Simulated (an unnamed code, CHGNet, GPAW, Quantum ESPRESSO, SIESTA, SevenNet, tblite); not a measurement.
# Running generalised stacking fault on (111) (glide set) of a GaP-AlP solid solution (72 atoms) with SIESTA

Wanted: SIESTA inputs and outputs for generalised stacking fault on (111) (glide set) of a GaP-AlP solid solution (72 atoms), checked against a plane-wave reference.

Program: SIESTA 5.4.2. Level of theory: the method is named at each step. Results are calculated unless marked as measured.

### 1. The starting structure

The cell holds 72 atoms: 18 Al, 36 P and 18 Ga. Cell: a = 6.683 Å, b = 11.576 Å, c = 19.233 Å, α = 90.0°, β = 83.3°, γ = 90.0°. Zinc-blende GaP lattice (a = 5.4569 Å, the value set for the mixture), cell with z along [111], 1 x 3 x 2 periods; the third cell vector is tilted by 0.333 of 1/2[11-2] and lengthened by 0.2 Å, so the cell holds one fault (glide set); displaced by a Gaussian of 0.01 Å; 18 of 36 Ga sites given to Al at random (lattice constant by Vegard's rule between GaP and AlP). Then every atom was moved at random, 0.02 Å r.m.s. a Cartesian component. The structure's axis is c.

The yardstick, on the same geometry:

| Property | Result |
| --- | --- |
| method | Kohn-Sham DFT, PBE, SSSP efficiency 1.3.0 pseudopotentials, plane waves (Quantum ESPRESSO 7.5); sssp-pbe-1.3.0-efficiency, cutoffs 60/480 Ry, Γ point |
| r.m.s. force component | 0.4078 eV/Å |
| longest force | 1.63 eV/Å |
| pressure | 1.177 GPa |
| gap (highest filled to lowest empty level) | 1.326 eV |
| time | 12 min on 4 MPI ranks of Arm Neoverse V1, shared host |
| CPU time | 49 min |

### 2. PBE, DZP, shift 0.01 Ry, mesh 300 Ry

Method: Kohn-Sham DFT, PBE, PseudoDojo 0.4.1 norm-conserving pseudopotentials (converted to PSML), numerical atomic orbitals (DZP), diagonalisation.

The .psml files are PseudoDojo norm-conserving potentials that we converted to this format, checked against plane waves on the same files for H, C, O, Si, Ge and Ca alone.

Input file input.fdf:

```
SystemLabel cell
NumberOfAtoms 72
NumberOfSpecies 3
%block ChemicalSpeciesLabel
  1 13 Al
  2 15 P
  3 31 Ga
%endblock ChemicalSpeciesLabel
LatticeConstant 1.0 Ang
%block LatticeVectors
  6.68331 0.00000 0.00000
  0.00000 11.57583 0.00000
  2.22775 0.00000 19.10326
%endblock LatticeVectors
PAO.BasisSize DZP
PAO.EnergyShift 0.01 Ry
XC.Functional GGA
XC.Authors PBE
MeshCutoff 300 Ry
%block kgrid_Monkhorst_Pack
  1 0 0 0.0
  0 1 0 0.0
  0 0 1 0.0
%endblock kgrid_Monkhorst_Pack
SolutionMethod diagon
OccupationFunction FD
ElectronicTemperature 580 K
SCF.Mixer.Method Pulay
SCF.Mixer.Weight 0.05
SCF.Mixer.History 8
SCF.Mix Hamiltonian
MaxSCFIterations 300
SCF.DM.Tolerance 1e-04
SCF.H.Tolerance 1.0e-3 eV
WriteForces T
Write.HirshfeldPop T
Write.VoronoiPop T
Write.DM F
Write.H F
XML.Write F
AtomicCoordinatesFormat Fractional
%block AtomicCoordinatesAndAtomicSpecies
  0.49145 0.16431 0.02009 1
  0.45675 0.16787 0.14487 2
  0.76548 0.16572 0.18579 3
  0.72817 0.16438 0.30691 2
  0.99579 0.00043 0.01995 3
  0.94437 0.99960 0.14477 2
  0.27050 0.00024 0.18607 1
  0.22436 0.99906 0.30921 2
  0.54591 0.00040 0.35110 3
  0.51132 0.99844 0.47452 2
  0.49556 0.50265 0.02129 1
  0.44892 0.50098 0.14394 2
  0.77544 0.49883 0.18639 3
  0.73017 0.49997 0.31019 2
  0.99495 0.33232 0.02018 1
  0.94915 0.32897 0.14462 2
  0.26976 0.33286 0.18769 3
  0.22364 0.33356 0.31047 2
  0.54346 0.33627 0.34954 1
  0.51599 0.33370 0.47320 2
  0.04920 0.16667 0.34803 3
  0.00771 0.16708 0.47246 2
  0.32546 0.16784 0.51535 3
  0.29027 0.16604 0.63842 2
  0.60802 0.16628 0.68052 1
  0.56268 0.16755 0.80403 2
  0.82523 0.99780 0.51547 3
  0.78441 0.99855 0.63983 2
  0.10731 0.00241 0.68073 1
  0.06687 0.99821 0.80375 2
  0.38597 0.99916 0.84534 3
  0.33875 0.99826 0.96968 2
  0.49612 0.83286 0.02173 3
  0.45351 0.83210 0.14320 2
  0.77622 0.83619 0.18564 1
  0.73150 0.83277 0.31001 2
  0.99359 0.66856 0.02148 3
  0.95220 0.66660 0.14428 2
  0.27460 0.66644 0.18426 1
  0.23277 0.66659 0.30945 2
  0.55564 0.66561 0.34968 1
  0.50800 0.66851 0.47527 2
  0.05172 0.50088 0.34986 3
  0.00737 0.50102 0.47632 2
  0.32738 0.50039 0.51602 1
  0.28506 0.49965 0.63988 2
  0.61290 0.49783 0.67995 1
  0.56115 0.49884 0.80319 2
  0.82269 0.33321 0.51411 1
  0.79116 0.33219 0.64286 2
  0.10338 0.33646 0.67955 1
  0.06264 0.32963 0.80634 2
  0.38460 0.33071 0.84673 3
  0.34636 0.33032 0.96887 2
  0.88445 0.16588 0.84544 1
  0.84635 0.16694 0.96931 2
[... 12 atom lines left out ...]
  0.88830 0.49849 0.84571 3
  0.84075 0.49911 0.97337 2
  0.88682 0.83091 0.84356 1
  0.84487 0.83067 0.96998 2
%endblock AtomicCoordinatesAndAtomicSpecies
```

The run is started by

```sh
OMP_NUM_THREADS=1 mpirun -np 2 siesta < input.fdf > output.txt
```

Log:

```text
Version         : 5.4.2
reinit: System Name:
reinit: System Label: cell
initatom: Reading input for the pseudopotentials and atomic orbitals ----------
Species number:   1 Atomic number:   13 Label: Al
Species number:   2 Atomic number:   15 Label: P
Species number:   3 Atomic number:   31 Label: Ga
Ground state valence configuration (from tables):   3s02  3p01  3d00  4f00
Ground state valence configuration (from tables):   3s02  3p03  3d00  4f00
Ground state valence configuration (from tables):   4s02  4p01  4d00  4f00
---- Processing specs for species: Al
GGA--PBE XC_GGA_X_PBE--XC_GGA_C_PBE pb
---- Processing specs for species: P
GGA--PBE XC_GGA_X_PBE--XC_GGA_C_PBE pb
---- Processing specs for species: Ga
GGA--PBE XC_GGA_X_PBE--XC_GGA_C_PBE pb
Semicore shell(s) with 10 electrons included in the valence for Ga
Semicore shell(s): 3d
Fallback to non-perturbative polarization scheme for Ga
Please see the manual if this is not desired in principle
Al pseudopotential only contains V_ls up to l=2 -- lmxkb reset.
P pseudopotential only contains V_ls up to l=2 -- lmxkb reset.
Ga pseudopotential only contains V_ls up to l=2 -- lmxkb reset.
Using PAO.SplitTailNorm
%block ChemicalSpeciesLabel
    1   13 Al                      # Species index, atomic number, species label
    2   15 P                       # Species index, atomic number, species label
    3   31 Ga                      # Species index, atomic number, species label
%endblock ChemicalSpeciesLabel
%block PAO.Basis                 # Define Basis set
Al                    2                    # Species label, number of l-shells
 n=3   0   2                         # n, l, Nzeta
   6.130      4.449
   1.000      1.000
 n=3   1   2 P   1                   # n, l, Nzeta, Polarization, NzetaPol
   7.969      5.883
[...]
P                     2                    # Species label, number of l-shells
 n=3   0   2                         # n, l, Nzeta
[...]
n=3   1   2 P   1                   # n, l, Nzeta, Polarization, NzetaPol
[...]
Ga                    4                    # Species label, number of l-shells
 n=4   0   2                         # n, l, Nzeta
[...]
n=4   1   2                         # n, l, Nzeta
   7.969      5.866
   1.000      1.000
 n=3   2   1                         # n, l, Nzeta
   3.094
   1.000
 n=4   2   1                         # n, l, Nzeta
   7.969
   1.000
%endblock PAO.Basis
coor:   Atomic-coordinates input format  =     Fractional
siesta: System type = bulk
initatomlists: Number of atoms, orbitals, and projectors:     72  1026  1296
siesta: ******************** Simulation parameters ****************************
Total number of electrons:   468.000000
Total ionic charge:   468.000000
 Kpoints in:            1 . Kpoints trimmed:            1
siesta: k-grid: Number of k-points = 1
siesta: k-points from Monkhorst-Pack grid
siesta: k-cutoff (effective) =     3.342 Ang
siesta: k-point supercell and displacements
siesta: k-grid:     1     0     0      0.000
siesta: k-grid:     0     1     0      0.000
siesta: k-grid:     0     0     1      0.000
                     ====================================
                        Single-point calculation
                     ====================================
outcell: Unit cell vectors (Ang):
        6.683310    0.000000    0.000000
        0.000000   11.575830    0.000000
        2.227750    0.000000   19.103260
outcell: Cell vector modules (Ang)   :    6.683310   11.575830   19.232717
outcell: Cell angles (23,13,12) (deg):     90.0000     83.3484     90.0000
outcell: Cell volume (Ang**3)        :   1477.9210
Gamma-point calculation with interaction between periodic images
Gamma-point calculation with interaction between periodic images
Some features might not work optimally:
Some features might not work optimally:
e.g. DM initialization from atomic data
e.g. DM initialization from atomic data
new_DM -- step:     1
Initializing Density Matrix...
Attempting to read DM from file... Failed...
DM filled with atomic data:
InitMesh: MESH = 72 x 128 x 200 = 1843200
InitMesh: Mesh cutoff (required, used) =   300.000   302.933 Ry
stepf: Fermi-Dirac step function
        iscf     Eharris(eV)        E_KS(eV)     FreeEng(eV)     dDmax    Ef(eV) dHmax(eV)
   scf:    1   -45347.227517   -45373.254868   -45373.254868  1.750277 -4.090173  6.416952
   scf:    2   -45378.138648   -45375.758750   -45375.758750  0.009207 -4.053368  5.451174
   scf:    3   -45386.283277   -45381.716501   -45381.716503  0.034004 -3.941856  3.236791
[...]
scf:   17   -45384.279337   -45384.279334   -45384.279343  0.000146 -3.825797  0.001142
   scf:   18   -45384.279334   -45384.279334   -45384.279343  0.000008 -3.825778  0.000957
SCF Convergence by DM+H criterion
max |DM_out - DM_in|         :     0.0000079205
max |H_out - H_in|      (eV) :     0.0009566748
SCF cycle converged after 18 iterations
Using DM_out to compute the final energy and forces
siesta: E_KS(eV) =           -45384.2793
siesta: E_KS - E_eggbox =    -45384.2793
siesta: Atomic forces (eV/Ang):
     1    0.360160    0.042871   -1.074684
     2   -0.632691   -0.309446   -0.379419
     3    0.150989   -0.128448    0.094661
[...]
71   -0.228129    0.010882    0.482770
    72   -0.290722    0.362736    0.463318
----------------------------------------
   Tot    0.002582    0.005401    0.013826
----------------------------------------
   Max    1.616224
   Res    0.417319    sqrt( Sum f_i^2 / 3N )
----------------------------------------
   Max    1.616224    constrained
Stress tensor Voigt[x,y,z,yz,xz,xy] (kbar):       32.37      -63.48       -6.34        0.82        2.96        0.02
(Free)E + p*V (eV/cell)   -45372.7627
Target enthalpy (eV/cell)   -45384.2793
siesta: Program's energy decomposition (eV):
siesta: Ebs     =     -6233.510904
siesta: Eions   =     56171.092451
siesta: Ena     =      7224.209507
siesta: Ekin    =     33632.249510
siesta: Enl     =    -17489.862131
siesta: DEna    =       217.338414
siesta: DUscf   =        14.047836
siesta: Ex      =    -11987.273356
siesta: Ec      =      -823.896664
siesta: Exc     =    -12811.170020
siesta: Eharris =    -45384.279334
siesta: Etot    =    -45384.279334
siesta: FreeEng =    -45384.279343
siesta: Final energy (eV):
siesta:  Band Struct. =   -6233.510904
siesta:       Kinetic =   33632.249510
siesta:       Hartree =   16670.023229
siesta:         Exch. =  -11987.273356
siesta:         Corr. =    -823.896664
siesta:   Exch.-corr. =  -12811.170020
siesta:  Ion-electron =  -63866.197398
siesta:       Ion-ion =  -19009.184655
siesta:         Total =  -45384.279334
siesta:         Fermi =      -3.825778
siesta: Stress tensor (static) (eV/Ang**3):
siesta:     0.020203    0.000014    0.001849
siesta:     0.000014   -0.039623    0.000510
siesta:     0.001849    0.000510   -0.003957
siesta: Cell volume =       1477.921043 Ang**3
siesta: Pressure (static):
siesta:                Solid            Molecule  Units
siesta:           0.00008487         -0.00022638  Ry/Bohr**3
siesta:           0.00779247         -0.02078537  eV/Ang**3
siesta:          12.48491456        -33.30183647  kBar
    Orbital volume contribution        =          61.501492 eV
    (Free)E + p_basis*V_orbitals       =      -45322.777851 eV
    (Free)Eharris+ p_basis*V_orbitals  =      -45322.777851 eV
Hirshfeld Atomic Populations:
Atom #   charge [q] valence [e]  Species
     1     0.133576    2.866424  Al
     2    -0.154557    5.154557  P
     3     0.180443   12.819557  Ga
     4    -0.163445    5.163445  P
     5     0.171666   12.828334  Ga
     6    -0.156631    5.156631  P
     7     0.139641    2.860359  Al
[...]
9     0.183288   12.816712  Ga
[...]
11     0.130292    2.869708  Al
[...]
--------------------
 Total     0.000025
Voronoi Atomic Populations:
Atom #   charge [q] valence [e]  Species
[...]
59     0.190373    2.809627  Al
[...]
67     0.203871   12.796129  Ga
[...]
69     0.214122   12.785878  Ga
    70    -0.214766    5.214766  P
    71     0.194745    2.805255  Al
    72    -0.201447    5.201447  P
--------------------
 Total     0.000025
```

Banners, paths, timers and routine set-up lines are dropped from the logs unmarked, and long logs keep their key lines alone; longer cuts are marked.

Numbers from this run, and their distance from the reference:

- r.m.s. force component: 0.4173 eV/Å
- r.m.s. difference of force components: 24.16 meV/Å
- longest difference of force vectors: 95.07 meV/Å
- force difference over r.m.s. force: 5.925 %
- slope of forces against the reference's: 1.022
- correlation of force components: 0.9986
- gap (highest filled to lowest empty level): 1.278 eV
- gap difference: -0.0476 eV
- pressure: 1.248 GPa
- pressure difference: 0.0718 GPa

Length of the force difference by element (eV/Å):

| element | atoms | mean | most |
| --- | --- | --- | --- |
| Al | 18 | 0.030 | 0.046 |
| Ga | 18 | 0.03 | 0.045 |
| P | 36 | 0.048 | 0.095 |

Levels nearest the highest filled one (eV from it): -1.13, -1.06, -1.03, -0.99, -0.95, -0.74, -0.69, -0.62, -0.57, -0.44, -0.06, 0.00, 1.28, 1.56, 1.66, 1.71, 1.78, 1.91, 1.96, 2.00, 2.09, 2.13, 2.20, 2.27.

The surroundings of P32, picked at random, nearest first, numbered as they follow in the input and with coordinates relative to it.

| atom | x | y | z | distance (Å) | bonds | Hirshfeld charge (e) | Fx | Fy | Fz (eV/Å) |
| --- | --- | --- | --- | --- | --- | --- | --- | --- | --- |
| P32 | 0.00 | 0.00 | 0.00 | 0.00 | 4 | -0.17 | 0.32 | 0.04 | 0.98 |
| Ga31 | 0.04 | 0.01 | -2.38 | 2.38 | 4 | 0.19 | -0.22 | 0.17 | 0.21 |
| Ga5 | -2.18 | 0.03 | 0.96 | 2.38 | 4 | 0.17 | -0.15 | -0.11 | -0.78 |
| Al1 | 1.13 | 1.92 | 0.96 | 2.43 | 4 | 0.13 | 0.36 | 0.04 | -1.07 |
| Ga33 | 1.17 | -1.91 | 0.99 | 2.45 | 4 | 0.17 | 0.06 | -0.09 | -1.45 |
| P56 | -3.29 | 1.95 | -0.01 | 3.83 | 4 | -0.17 | -0.51 | -0.04 | 0.95 |
| P72 | -3.30 | -1.94 | 0.01 | 3.83 | 4 | -0.17 | -0.29 | 0.36 | 0.46 |
| P54 | 0.05 | 3.84 | -0.02 | 3.84 | 4 | -0.17 | -0.14 | 0.41 | 1.55 |
| P30 | -2.19 | 0.00 | -3.17 | 3.85 | 4 | -0.15 | -0.03 | 0.13 | 0.05 |

Forces lie 5.9 % from the reference's.

### 3. PBE, DZP, shift 0.02 Ry, mesh 300 Ry

Method: Kohn-Sham DFT, PBE, PseudoDojo 0.4.1 norm-conserving pseudopotentials (converted to PSML), numerical atomic orbitals (DZP), diagonalisation.

Edit input.fdf of step 2 so:

```diff
@@ -15,3 +15,3 @@
 PAO.BasisSize DZP
-PAO.EnergyShift 0.01 Ry
+PAO.EnergyShift 0.02 Ry
 XC.Functional GGA
```

Log:

```text
Version         : 5.4.2
reinit: System Name:
reinit: System Label: cell
initatom: Reading input for the pseudopotentials and atomic orbitals ----------
Species number:   1 Atomic number:   13 Label: Al
Species number:   2 Atomic number:   15 Label: P
Species number:   3 Atomic number:   31 Label: Ga
Ground state valence configuration (from tables):   3s02  3p01  3d00  4f00
Ground state valence configuration (from tables):   3s02  3p03  3d00  4f00
Ground state valence configuration (from tables):   4s02  4p01  4d00  4f00
---- Processing specs for species: Al
GGA--PBE XC_GGA_X_PBE--XC_GGA_C_PBE pb
---- Processing specs for species: P
GGA--PBE XC_GGA_X_PBE--XC_GGA_C_PBE pb
---- Processing specs for species: Ga
GGA--PBE XC_GGA_X_PBE--XC_GGA_C_PBE pb
[... lines left out ...]
Total number of electrons:   468.000000
[... lines left out ...]
stepf: Fermi-Dirac step function
        iscf     Eharris(eV)        E_KS(eV)     FreeEng(eV)     dDmax    Ef(eV) dHmax(eV)
[... lines left out ...]
SCF Convergence by DM+H criterion
[... lines left out ...]
SCF cycle converged after 17 iterations
[... lines left out ...]
   Max    1.608766
[... lines left out ...]
   Max    1.608766    constrained
Stress tensor Voigt[x,y,z,yz,xz,xy] (kbar):       35.52      -61.97       -1.37        0.90        2.72        0.05
[... lines left out ...]
siesta: Etot    =    -45365.983345
siesta: FreeEng =    -45365.983353
siesta: Final energy (eV):
siesta:  Band Struct. =   -5828.088641
siesta:       Kinetic =   33795.154252
siesta:       Hartree =   16741.027002
siesta:         Exch. =  -12003.892090
siesta:         Corr. =    -824.251656
siesta:   Exch.-corr. =  -12828.143746
siesta:  Ion-electron =  -63746.378525
siesta:       Ion-ion =  -19327.642329
siesta:         Total =  -45365.983345
siesta:         Fermi =      -3.127208
siesta: Stress tensor (static) (eV/Ang**3):
siesta:     0.022169    0.000030    0.001699
siesta:     0.000030   -0.038678    0.000559
siesta:     0.001699    0.000559   -0.000854
siesta: Cell volume =       1477.921043 Ang**3
siesta: Pressure (static):
siesta:                Solid            Molecule  Units
siesta:           0.00006303         -0.00025143  Ry/Bohr**3
siesta:           0.00578728         -0.02308518  eV/Ang**3
siesta:           9.27223868        -36.98652828  kBar
    Orbital volume contribution        =          46.049132 eV
    (Free)E + p_basis*V_orbitals       =      -45319.934221 eV
    (Free)Eharris+ p_basis*V_orbitals  =      -45319.934223 eV
Hirshfeld Atomic Populations:
Atom #   charge [q] valence [e]  Species
     1     0.101956    2.898044  Al
     2    -0.131644    5.131644  P
     3     0.169161   12.830839  Ga
     4    -0.147169    5.147169  P
     5     0.158667   12.841333  Ga
     6    -0.133252    5.133252  P
     7     0.106804    2.893196  Al
[...]
9     0.169950   12.830050  Ga
[...]
11     0.098988    2.901012  Al
[...]
--------------------
 Total     0.000014
Voronoi Atomic Populations:
Atom #   charge [q] valence [e]  Species
[...]
59     0.159812    2.840188  Al
[...]
67     0.190882   12.809118  Ga
[...]
69     0.199459   12.800541  Ga
    70    -0.194719    5.194719  P
    71     0.167604    2.832396  Al
    72    -0.186541    5.186541  P
--------------------
 Total     0.000016
```

Numbers from this run, and their distance from the reference:

```yaml
r_m_s_force_component: 0.4109 eV/Å
r_m_s_difference_of_force_components: 29.98 meV/Å
longest_difference_of_force_vectors: 99.87 meV/Å
force_difference_over_r_m_s_force: 7.352 %
slope_of_forces_against_the_reference_s: 1.005
correlation_of_force_components: 0.9973
spacing_of_highest_filled_and_lowest_empty_level: 1.291 eV
gap_difference: -0.0347 eV
pressure: 0.9273 GPa
pressure_difference: -0.2494 GPa
```

Against the first run (5.9 %), the force difference from the reference is 7.4 %.

(Part 1 of 2 ends here.)

[Also dropped from logs without a mark: logging warnings of Python, and SIESTA's first energy breakdown and zero terms.]

[Logs are printed without paths, hosts, clocks, repeated set-up lines and the standing remarks that a program may print on its own settings, such as how far it seeks lower states.]

[Hosts, paths, dates, database ids (printed as entryN), source tags and the programs' standing remarks are cut or masked in the printed files.]
